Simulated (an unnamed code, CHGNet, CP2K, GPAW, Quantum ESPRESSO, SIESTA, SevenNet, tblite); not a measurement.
# Random cubic perovskite-type alloy of BaTiO3 and PbTiO3 (40 atoms), the built cell with every atom moved at random

The starting structure: Cubic perovskite-type BaTiO3, 2 x 2 x 2 conventional cells, 4 of 8 Ba sites given to Pb at random (x = 0.500), lattice by Vegard's rule (cell 3.985, 3.985, 3.985, 90, 90, 90); not relaxed, displaced by a Gaussian of 0.02 Å. Then every atom was moved at random, 0.03 Å r.m.s. a Cartesian component.

This is the built cell with every atom moved at random. Method: Kohn-Sham DFT, PBE, SSSP efficiency 1.3.0 pseudopotentials, plane waves; sssp-1.3.0-efficiency; 60/480 Ry; levels smeared at 580 K (Quantum ESPRESSO 7.5); Γ point.

Cell vectors (Å):

```
7.970 0.000 0.000
0.000 7.970 0.000
0.000 0.000 7.970
```

Positions in Å, forces in eV/Å:

```csv
atom,x,y,z,fx,fy,fz
Pb1,7.925,7.953,0.044,0.073,-0.202,-0.106
Ti2,2.097,1.992,1.998,-0.192,-1.765,-0.034
O3,2.041,2.022,7.907,-0.565,-0.134,0.666
O4,0.017,1.936,2.038,-1.178,0.530,-0.067
O5,2.028,0.043,2.047,-0.256,-0.177,-0.246
Pb6,7.914,7.904,4.056,0.448,0.569,-0.239
Ti7,1.958,1.984,5.974,0.893,-0.230,0.003
O8,2.018,1.925,4.009,-0.323,0.486,-0.601
O9,7.941,1.950,5.931,-0.312,-0.068,0.037
O10,2.013,7.884,5.978,-0.455,-0.176,-0.075
Ba11,0.004,4.003,7.967,-0.129,-0.220,-0.024
Ti12,1.965,5.934,1.967,-0.395,0.355,-0.098
O13,2.007,5.991,7.937,0.339,-0.238,1.101
O14,7.940,5.974,1.973,0.650,0.130,0.120
O15,2.022,4.010,1.999,-0.480,0.204,0.080
Pb16,7.938,4.001,3.978,0.264,-0.554,0.043
Ti17,1.896,5.945,5.941,-0.065,1.247,-0.362
O18,2.062,5.910,3.975,-0.222,0.172,-0.324
O19,7.931,5.960,5.993,0.768,-0.245,-0.168
O20,1.912,3.947,5.942,0.065,0.122,0.035
Pb21,3.995,7.936,0.013,-0.230,-0.312,-0.439
Ti22,6.058,1.928,1.928,1.928,-1.124,-0.184
O23,6.052,2.018,0.009,-0.530,0.060,0.679
O24,3.948,1.975,1.949,0.113,0.249,0.214
O25,6.013,7.957,1.982,-0.486,0.772,0.003
Ba26,4.004,0.006,3.984,-0.390,-0.129,0.261
Ti27,6.021,1.969,5.966,0.272,-0.443,-1.178
O28,5.976,1.975,4.038,-0.256,0.348,-0.152
O29,3.918,1.938,5.922,0.479,-0.073,0.309
O30,6.060,7.933,6.051,-0.370,0.578,0.152
Ba31,3.952,3.970,7.944,0.356,0.228,-0.336
Ti32,5.972,5.903,2.043,-0.370,-0.756,-1.278
O33,6.013,5.966,7.941,0.130,0.419,0.743
O34,3.995,5.947,2.017,0.420,0.407,-0.216
O35,5.955,3.962,1.939,-0.093,0.626,0.545
Ba36,3.953,3.977,3.954,0.165,-0.272,0.558
Ti37,5.968,5.945,5.930,-1.428,-0.190,0.931
O38,6.039,6.024,4.000,0.156,0.035,-0.489
O39,3.962,5.967,5.951,0.964,-0.128,0.136
O40,5.931,3.976,6.026,0.240,-0.101,-0.004
```

Only the Γ point is sampled, in a cell whose shortest periodic width is 8 Å.

The r.m.s. force component is 0.523 eV/Å; the longest force, 2.24 eV/Å, acts on Ti22.

Run time: 2.6 min on 2 MPI ranks of Arm Neoverse V2, shared host (Quantum ESPRESSO's pw.x, SCF, PBE, BaTi2PbO6, 40 atoms, k-mesh 1×1×1).

[Logs are printed without paths, hosts, clocks, repeated set-up lines and the standing remarks that a program may print on its own settings, such as how far it seeks lower states.]

[Hosts, paths, dates, database ids (printed as entryN), source tags and the programs' standing remarks are cut or masked in the printed files.]
